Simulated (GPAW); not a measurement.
# BeSe (honeycomb monolayer): G0W0 on several meshes in GPAW

How does the mesh move the gap of BeSe (honeycomb monolayer)?

Calculated with GPAW 26.7.0; LDA and many-body steps on it, plane waves.

**1. The starting structure**

The cell holds 2 atoms: 1 Be and 1 Se. Cell: a = 3.618 Å, b = 3.618 Å, c = 11.400 Å, α = 90.0°, β = 90.0°, γ = 120.0°. Vacuum lies along c.

Structure file:

```cif
data_structure
_symmetry_space_group_name_H-M 'P 1'
_symmetry_Int_Tables_number 1
_cell_length_a 3.6178
_cell_length_b 3.6178
_cell_length_c 11.4000
_cell_angle_alpha 90.000
_cell_angle_beta 90.000
_cell_angle_gamma 120.000
_cell_volume 129.22
loop_
_atom_site_label
_atom_site_type_symbol
_atom_site_fract_x
_atom_site_fract_y
_atom_site_fract_z
_atom_site_occupancy
Be1 Be 0.33333 0.66667 0.49980 1
Se2 Se 0.66667 0.33333 0.50020 1
```

The structure was relaxed with LDA. The runs that relaxed it are not among those shown.

**2. Empty states on the mesh, 12×12×1 mesh, 303 bands**

This step: GPAW 26.7.0; DFT, LDA, plane waves, PAW.

The sums over transitions need many empty states on a uniform mesh; this step solves for them.

File run.py:

```python
import json
import numpy as np
from gpaw.mpi import world
from gpaw import GPAW

calc = GPAW('gs.gpw').fixed_density(kpts={'size': (12, 12, 1), 'gamma': True},
    nbands=353,
    convergence={'bands': 303},
    txt='nscf.txt')
calc.write('full.gpw', mode='all')
res = {}
kpts = calc.get_ibz_k_points()
res['kpts'] = kpts
res['eigenvalues'] = [calc.get_eigenvalues(kpt=k) for k in range(len(kpts))]
res['n_electrons'] = calc.get_number_of_electrons()

if world.rank == 0:
    with open('result.json', 'w') as f:
        json.dump(res, f, default=lambda x: x.tolist())
```

The run is started by

```sh
$ mpirun -n 8 gpaw python run.py
```

Numbers of over 12 decimals in the logs are rounded to 6 here.

What it wrote:

```text
Diagonalizing LCAO Hamiltonian
Converting LCAO to pw mode
convergence criteria:
- Maximum integral of absolute [eigenst]ate change: 4e-08 eV^2 / valence electron
maximum number of iterations: 100

SCF iterations
|iter     |     time |      energy | eigst |  dens |
|iter:   1|  |             | +5.26 |       |
|iter:   2|  |             | +4.09 |       |
|iter:   3|  |             | +2.99 |       |
[...]
|iter:  18|  |             | -7.02 |       |
|iter:  19|  |             | -7.35 |       |
|iter:  20|  |             | -7.56c|       |
SCF steps: 20
  __  _  _
 | _ |_)|_||  |
 |__||  | ||/\| - 26.7.0

Input parameters:
  mode=PW(ecut=600.0),
  convergence={'bands': 303},
  gpts=array([21, 21, 70]),
  kpts=MonkhorstPack(size=(12, 12, 1), gamma=True),
  maxiter=100,
  nbands=353,
  occupations=Occupations(name='fermi-dirac', width=0.001, fixmagmom=False),
  parallel={},
  xc=XC(name='LDA')
# Writing to full.gpw (mode='all')
  [... matrices ...]

timing:  # [seconds]
  Total: 0.455  # ━━━━━━━━━━━━━━━━━━━━━━━━━━━━━━━━━━━━━━━━━━━━━━━━━━━━━━━━━━━
```

Wall time 2.5 min (8 MPI ranks of AMD EPYC 7R43, shared host); peak memory 2.2 GiB; 20 min of CPU time.

This step gave:

```yaml
gap: 3.844 eV
k_of_the_valence_top: 0.3333, 0.3333, 0
k_of_the_conduction_bottom: 0.5, 0.5, 0
least_direct_gap: 3.887 eV
k_points_computed: 19
lowest_point_of_the_top_converged_band_above_the_valence_top: 101.0836 eV
```

On this mesh the gap is 3.844 eV.

**3. 12×12×1**

Now the one-shot GW correction: screening in the RPA, then the self-energy of the levels asked for.

This step: G0W0 on LDA, plane waves, PAW.

File run.py:

```python
import json
import numpy as np
from gpaw.mpi import world
from gpaw.response.g0w0 import G0W0

gw = G0W0('full.gpw',
    filename='gw',
    kpts=[0, 9, 18],
    bands=(2, 6),
    ecut=60,
    nbands=136,
    truncation='2D',
    integrate_gamma='sphere',
    q0_correction=True,
    frequencies={'type': 'nonlinear', 'domega0': 0.15, 'omega2': 15.0},
    eta=0.1,
    nblocksmax=True)
gw.calculate()
res = {mode: {k: v for k, v in r.items() if k != 'sigma_eskwn'}
       for mode, r in gw.all_results.items()}

if world.rank == 0:
    with open('result.json', 'w') as f:
        json.dump(res, f, default=lambda x: x.tolist())
```

The run is started by

```sh
$ mpirun -n 8 gpaw python run.py
```

What it wrote:

```text
Using integrator: PointIntegrator
NonLinearFrequencyDescriptor(from 0.000 to 73.866 eV, 163 points)
Nonperiodic BCs:  [False False  True]
Using integrator: PointIntegrator
NonLinearFrequencyDescriptor(from 0.000 to 73.866 eV, 163 points)
Nonperiodic BCs:  [False False  True]
Applying analytical 2D correction to W:
    Evaluating Gamma point contribution to W on a 11x11x1 grid
  ___  _ _ _
 |   || | | |
 | | || | | |
 |__ ||_____|
 |___|

BZ k-points: Symmetries present (total): 6

  [... matrices ...]
144 k-points: 12 x 12 x 1 Monkhorst-Pack grid + [1/24,1/24,0.000000]
19 k-points in the irreducible part of the Brillouin zone
       k-points in crystal coordinates                weights
   0:    -0.00000000   -0.00000000    0.00000000          1/144
   1:     0.08333333   -0.00000000    0.00000000          6/144
   2:     0.16666667   -0.08333333    0.00000000          6/144
   3:     0.16666667   -0.00000000    0.00000000          6/144
   4:     0.25000000   -0.08333333    0.00000000         12/144
   5:     0.25000000   -0.00000000    0.00000000          6/144
   6:     0.33333333   -0.16666667    0.00000000          6/144
   7:     0.33333333   -0.08333333    0.00000000         12/144
   8:     0.33333333   -0.00000000    0.00000000          6/144
   9:     0.33333333    0.33333333    0.00000000          2/144
          ...
  18:     0.50000000    0.50000000    0.00000000          3/144

Distributing spins, k-points and bands (1 x 3 x 4) over 1 process
Number of blocks: 8

Quasi particle states:
k-points (IBZ indices): [0, 9, 18]
Band range: (2, 6)
  [... matrices ...]
Computational parameters:
Plane wave cut-off: 60 eV
Number of bands: 136
Coulomb cutoff: 2D
Broadening: 0.1 eV

fxc modes: GW
Kernel: RPA
Using full-frequency real axis integration
Summing all q:

Calculating screened Coulomb potential
2D Coulomb truncation
NonLinearFrequencyDescriptor(from 0.000 to 73.866 eV, 163 points)
Removing empty qpoint cache files...

Calculating chi0 body with:
    Ground state adapter containing:
    Number of spins: 1
    Number of kpoints: 144
    Number of irreducible kpoints: 19
    Number of completely occupied states: 4
    Number of partially occupied states: 4
    Occupied states memory: 1.884155 M / cpu

    Linear response parametrization:
    q_c: [-2.0816681711721685e-17, -2.0816681711721685e-17, 0.0]
    Number of frequency points: 163
    Planewave cutoff: 60.0
    Number of bands: 136
    Number of planewaves: 135
    Broadening (eta): 0.1
    comm.size: 8
    kncomm.size: 1
    blockcomm.size: 8

    Memory estimate of potentially large arrays:
        chi0_wGG: 5.666113 M / cpu
Integrating chi0 body.

Symmetries of q_c:
    Direct symmetries (Uq -> q): 6
    Indirect symmetries (TUq -> q): 6
In total 12 allowed symmetries.

  [... matrices ...]
19 groups of equivalent kpoints. 86.805556% reduction.

Integral kind: spectral function
Integrating chi0 head and wings.

Symmetries of q_c:
    Direct symmetries (Uq -> q): 6
    Indirect symmetries (TUq -> q): 6
In total 12 allowed symmetries.

  [... matrices ...]
19 groups of equivalent kpoints. 86.805556% reduction.

Integral kind: spectral function wings

Calculating chi0 body with:
    Ground state adapter containing:
    Number of spins: 1
    Number of kpoints: 144
    Number of irreducible kpoints: 19
    Number of completely occupied states: 4
    Number of partially occupied states: 4
[... the further q-points ...]

Results:
f:      Occupation numbers
eps:     KS-eigenvalues [eV]
vxc:     KS vxc [eV]
exx:     Exact exchange [eV]
sigma:   Self-energies [eV]
dsigma:  Self-energy derivatives
Z:       Renormalization factors
qp:      QP-energies [eV]

k-point 0 (0): (-0.000, -0.000, 0.000)                GW
band       f     eps     vxc     exx   sigma  dsigma       Z      qp
                                                                   GW
   2   1.000  -4.102 -15.553 -18.032   1.321  -0.258   0.795  -5.021
   3   1.000  -4.102 -15.553 -18.032   1.321  -0.258   0.795  -5.021
   4   0.000   0.717  -7.925  -4.251  -2.323  -0.190   0.840   1.852
   5   0.000   2.415  -6.934  -3.851  -2.032  -0.171   0.854   3.312

k-point 1 (9): (0.333, 0.333, 0.000)                GW
band       f     eps     vxc     exx   sigma  dsigma       Z      qp
                                                                   GW
   2   1.000  -7.459 -13.607 -17.756   2.310  -0.350   0.741  -8.821
   3   1.000  -3.582 -14.099 -16.747   1.270  -0.274   0.785  -4.663
[...]
k-point 2 (18): (0.500, 0.500, 0.000)                GW
band       f     eps     vxc     exx   sigma  dsigma       Z      qp
                                                                   GW
[...]
3   1.000  -3.911 -13.554 -16.309   1.312  -0.279   0.782  -5.039
   4   0.000   0.262  -8.495  -4.175  -2.817  -0.243   0.805   1.471
   5   0.000   1.076 -11.184  -6.450  -2.959  -0.239   0.807   2.508
```

Elapsed: 3.9 min, on 8 MPI ranks; peak memory 3.4 GiB.

This step gave:

```
G0W0 gap on the points computed              : 6.134 eV
least direct G0W0 gap on the computed points : 6.204 eV
Z at the valence top                         : 0.7852
Z at the conduction bottom                   : 0.8048
starting gap on the mesh                     : 3.844 eV
k of the valence top                         : 0.3333, 0.3333, 0
k of the conduction bottom                   : 0.5, 0.5, 0
```

The gap on the mesh goes from 3.84 eV to 6.13 eV, a correction of +2.29 eV.

**4. Empty states on the mesh, 6×6×1 mesh, 146 bands**

This step: DFT, LDA, plane waves, PAW.

File run.py:

```python
import json
import numpy as np
from gpaw.mpi import world
from gpaw import GPAW

calc = GPAW('gs.gpw').fixed_density(kpts={'size': (6, 6, 1), 'gamma': True},
    nbands=170,
    convergence={'bands': 146},
    txt='nscf.txt')
calc.write('full.gpw', mode='all')
res = {}
kpts = calc.get_ibz_k_points()
res['kpts'] = kpts
res['eigenvalues'] = [calc.get_eigenvalues(kpt=k) for k in range(len(kpts))]
res['n_electrons'] = calc.get_number_of_electrons()

if world.rank == 0:
    with open('result.json', 'w') as f:
        json.dump(res, f, default=lambda x: x.tolist())
```

The run is started by

```sh
$ mpirun -n 8 gpaw python run.py
```

What it wrote:

```text
Diagonalizing LCAO Hamiltonian
Converting LCAO to pw mode
convergence criteria:
- Maximum integral of absolute [eigenst]ate change: 4e-08 eV^2 / valence electron
maximum number of iterations: 100

SCF iterations
|iter     |     time |      energy | eigst |  dens |
|iter:   1|  |             | +4.85 |       |
|iter:   2|  |             | +3.62 |       |
|iter:   3|  |             | +2.50 |       |
[...]
|iter:  13|  |             | -6.74 |       |
|iter:  14|  |             | -7.30 |       |
|iter:  15|  |             | -7.61c|       |
SCF steps: 15
  __  _  _
 | _ |_)|_||  |
 |__||  | ||/\| - 26.7.0

Input parameters:
  mode=PW(ecut=600.0),
  convergence={'bands': 146},
  gpts=array([21, 21, 70]),
  kpts=MonkhorstPack(size=(6, 6, 1), gamma=True),
  maxiter=100,
  nbands=170,
  occupations=Occupations(name='fermi-dirac', width=0.001, fixmagmom=False),
  parallel={},
  xc=XC(name='LDA')
# Writing to full.gpw (mode='all')
  [... matrices ...]

timing:  # [seconds]
  Total: 0.203  # ━━━━━━━━━━━━━━━━━━━━━━━━━━━━━━━━━━━━━━━━━━━━━━━━━━━━━━━━━━━
```

Run time: 25 s. Hardware: 8 MPI ranks; peak memory 1.6 GiB; 3 min of CPU time.

This step gave:

- gap: 3.844 eV
- k of the valence top: 0.3333, 0.3333, 0
- k of the conduction bottom: 0.5, 0.5, 0
- least direct gap: 3.887 eV
- k points computed: 7
- lowest point of the top converged band, above the valence top: 61.7308 eV

On this mesh the gap is 3.844 eV.

**5. 6×6×1**

This step: G0W0 on LDA, plane waves, PAW.

File run.py:

```python
import json
import numpy as np
from gpaw.mpi import world
from gpaw.response.g0w0 import G0W0

gw = G0W0('full.gpw',
    filename='gw',
    kpts=[0, 4, 6],
    bands=(2, 6),
    ecut=60,
    nbands=136,
    truncation='2D',
    integrate_gamma='sphere',
    q0_correction=True,
    frequencies={'type': 'nonlinear', 'domega0': 0.15, 'omega2': 15.0},
    eta=0.1,
    nblocksmax=True)
gw.calculate()
res = {mode: {k: v for k, v in r.items() if k != 'sigma_eskwn'}
       for mode, r in gw.all_results.items()}

if world.rank == 0:
    with open('result.json', 'w') as f:
        json.dump(res, f, default=lambda x: x.tolist())
```

The run is started by

```sh
$ mpirun -n 8 gpaw python run.py
```

What it wrote:

```text
Using integrator: PointIntegrator
NonLinearFrequencyDescriptor(from 0.000 to 73.866 eV, 163 points)
Nonperiodic BCs:  [False False  True]
Using integrator: PointIntegrator
NonLinearFrequencyDescriptor(from 0.000 to 73.866 eV, 163 points)
Nonperiodic BCs:  [False False  True]
Applying analytical 2D correction to W:
    Evaluating Gamma point contribution to W on a 21x21x1 grid
  ___  _ _ _
 |   || | | |
 | | || | | |
 |__ ||_____|
 |___|

BZ k-points: Symmetries present (total): 6

  [... matrices ...]
36 k-points: 6 x 6 x 1 Monkhorst-Pack grid + [1/12,1/12,0.000000]
7 k-points in the irreducible part of the Brillouin zone
       k-points in crystal coordinates                weights
   0:     0.00000000    0.00000000    0.00000000          1/36
   1:     0.16666667    0.00000000    0.00000000          6/36
   2:     0.33333333   -0.16666667    0.00000000          6/36
   3:     0.33333333    0.00000000    0.00000000          6/36
   4:     0.33333333    0.33333333    0.00000000          2/36
   5:     0.50000000    0.33333333    0.00000000         12/36
   6:     0.50000000    0.50000000    0.00000000          3/36

Distributing spins, k-points and bands (1 x 3 x 4) over 1 process
Number of blocks: 8

Quasi particle states:
k-points (IBZ indices): [0, 4, 6]
Band range: (2, 6)
  [... matrices ...]
Computational parameters:
Plane wave cut-off: 60 eV
Number of bands: 136
Coulomb cutoff: 2D
Broadening: 0.1 eV

fxc modes: GW
Kernel: RPA
Using full-frequency real axis integration
Summing all q:

Calculating screened Coulomb potential
2D Coulomb truncation
NonLinearFrequencyDescriptor(from 0.000 to 73.866 eV, 163 points)
Removing empty qpoint cache files...

Calculating chi0 body with:
    Ground state adapter containing:
    Number of spins: 1
    Number of kpoints: 36
[...]
comm.size: 8
    kncomm.size: 1
    blockcomm.size: 8

    Memory estimate of potentially large arrays:
        chi0_wGG: 5.666113 M / cpu
Integrating chi0 body.

Symmetries of q_c:
    Direct symmetries (Uq -> q): 6
    Indirect symmetries (TUq -> q): 6
In total 12 allowed symmetries.

  [... matrices ...]
7 groups of equivalent kpoints. 80.555556% reduction.

Integral kind: spectral function
Integrating chi0 head and wings.

Symmetries of q_c:
    Direct symmetries (Uq -> q): 6
    Indirect symmetries (TUq -> q): 6
In total 12 allowed symmetries.

  [... matrices ...]
7 groups of equivalent kpoints. 80.555556% reduction.

Integral kind: spectral function wings

Calculating chi0 body with:
    Ground state adapter containing:
    Number of spins: 1
    Number of kpoints: 36
    Number of irreducible kpoints: 7
    Number of completely occupied states: 4
    Number of partially occupied states: 4
[... the further q-points ...]

Results:
f:      Occupation numbers
eps:     KS-eigenvalues [eV]
vxc:     KS vxc [eV]
exx:     Exact exchange [eV]
sigma:   Self-energies [eV]
dsigma:  Self-energy derivatives
Z:       Renormalization factors
qp:      QP-energies [eV]

k-point 0 (0): (0.000, 0.000, 0.000)                GW
band       f     eps     vxc     exx   sigma  dsigma       Z      qp
                                                                   GW
   2   1.000  -4.102 -15.553 -18.047   1.270  -0.257   0.795  -5.076
   3   1.000  -4.102 -15.553 -18.047   1.270  -0.257   0.795  -5.076
   4   0.000   0.717  -7.925  -4.241  -2.313  -0.200   0.834   1.859
[...]
k-point 1 (4): (0.333, 0.333, 0.000)                GW
band       f     eps     vxc     exx   sigma  dsigma       Z      qp
                                                                   GW
[...]
k-point 2 (6): (0.500, 0.500, 0.000)                GW
band       f     eps     vxc     exx   sigma  dsigma       Z      qp
                                                                   GW
[...]
4   0.000   0.262  -8.495  -4.173  -2.771  -0.244   0.804   1.508
   5   0.000   1.076 -11.184  -6.442  -2.907  -0.236   0.809   2.560
```

Run time: 35 s. Hardware: 8 MPI ranks; peak memory 2.3 GiB.

This step gave:

```yaml
g0w0_gap_on_the_points_computed: 6.244 eV
least_direct_g0w0_gap_on_the_computed_points: 6.319 eV
z_at_the_valence_top: 0.8070
z_at_the_conduction_bottom: 0.8036
starting_gap_on_the_mesh: 3.844 eV
k_of_the_valence_top: 0.3333, 0.3333, 0
k_of_the_conduction_bottom: 0.5, 0.5, 0
```

Against G0W0 in GPAW (12×12×1 mesh, 136 bands, screening to 60 eV, full frequency, Hilbert transform), the gap moves by +0.109 eV.

**6. Side by side**

Times are wall times on 8 MPI ranks of AMD EPYC 7R43, shared host, good to a factor of about two.

| run | mesh | bands | screening cutoff (eV) | DFT gap (eV) | gap on the mesh (eV) | direct (eV) | time |
| --- | --- | --- | --- | --- | --- | --- | --- |
| 12×12×1 | 12×12×1 | 136 | 60 | 3.844 | 6.134 | 6.204 | 3.9 min |
| 6×6×1 | 6×6×1 | 136 | 60 | 3.844 | 6.244 | 6.319 | 35 s |

**7. Outcome**

| Quantity | Value |
| --- | --- |
| 12×12×1 | 6.134 eV |
| 6×6×1 | 6.244 eV |
| known limits | not at the basis limit; no spin-orbit coupling |

**Reading.** 6×6×1: +0.109 eV against 12×12×1. Bands and cutoff are finite, so the gap is not at the basis limit. The miss can reach some tenths of an eV and take either sign; the mesh is an error of its own. These stock PAW sets were not made for GW; the filled d or f shell of Se lies in the frozen core, which bears on start and correction. In the G0W0 runs levels were corrected at 3 k points alone, so a gap called «on the mesh» is the least over those, and an edge elsewhere would be missed. The many-body steps are scalar-relativistic: spin-orbit coupling is not in them.

[Paths, hosts, dates, memory and timing lines, banners, echoed tables and standing remarks are left out of the program output.]

[Logs are printed without paths, hosts, clocks, repeated set-up lines and the standing remarks that a program may print on its own settings, such as how far it seeks lower states.]

[Runs of the session that timed out or met a known fault of the program may be left out.]

[Hosts, paths, dates, database ids (printed as entryN), source tags and the programs' standing remarks are cut or masked in the printed files.]
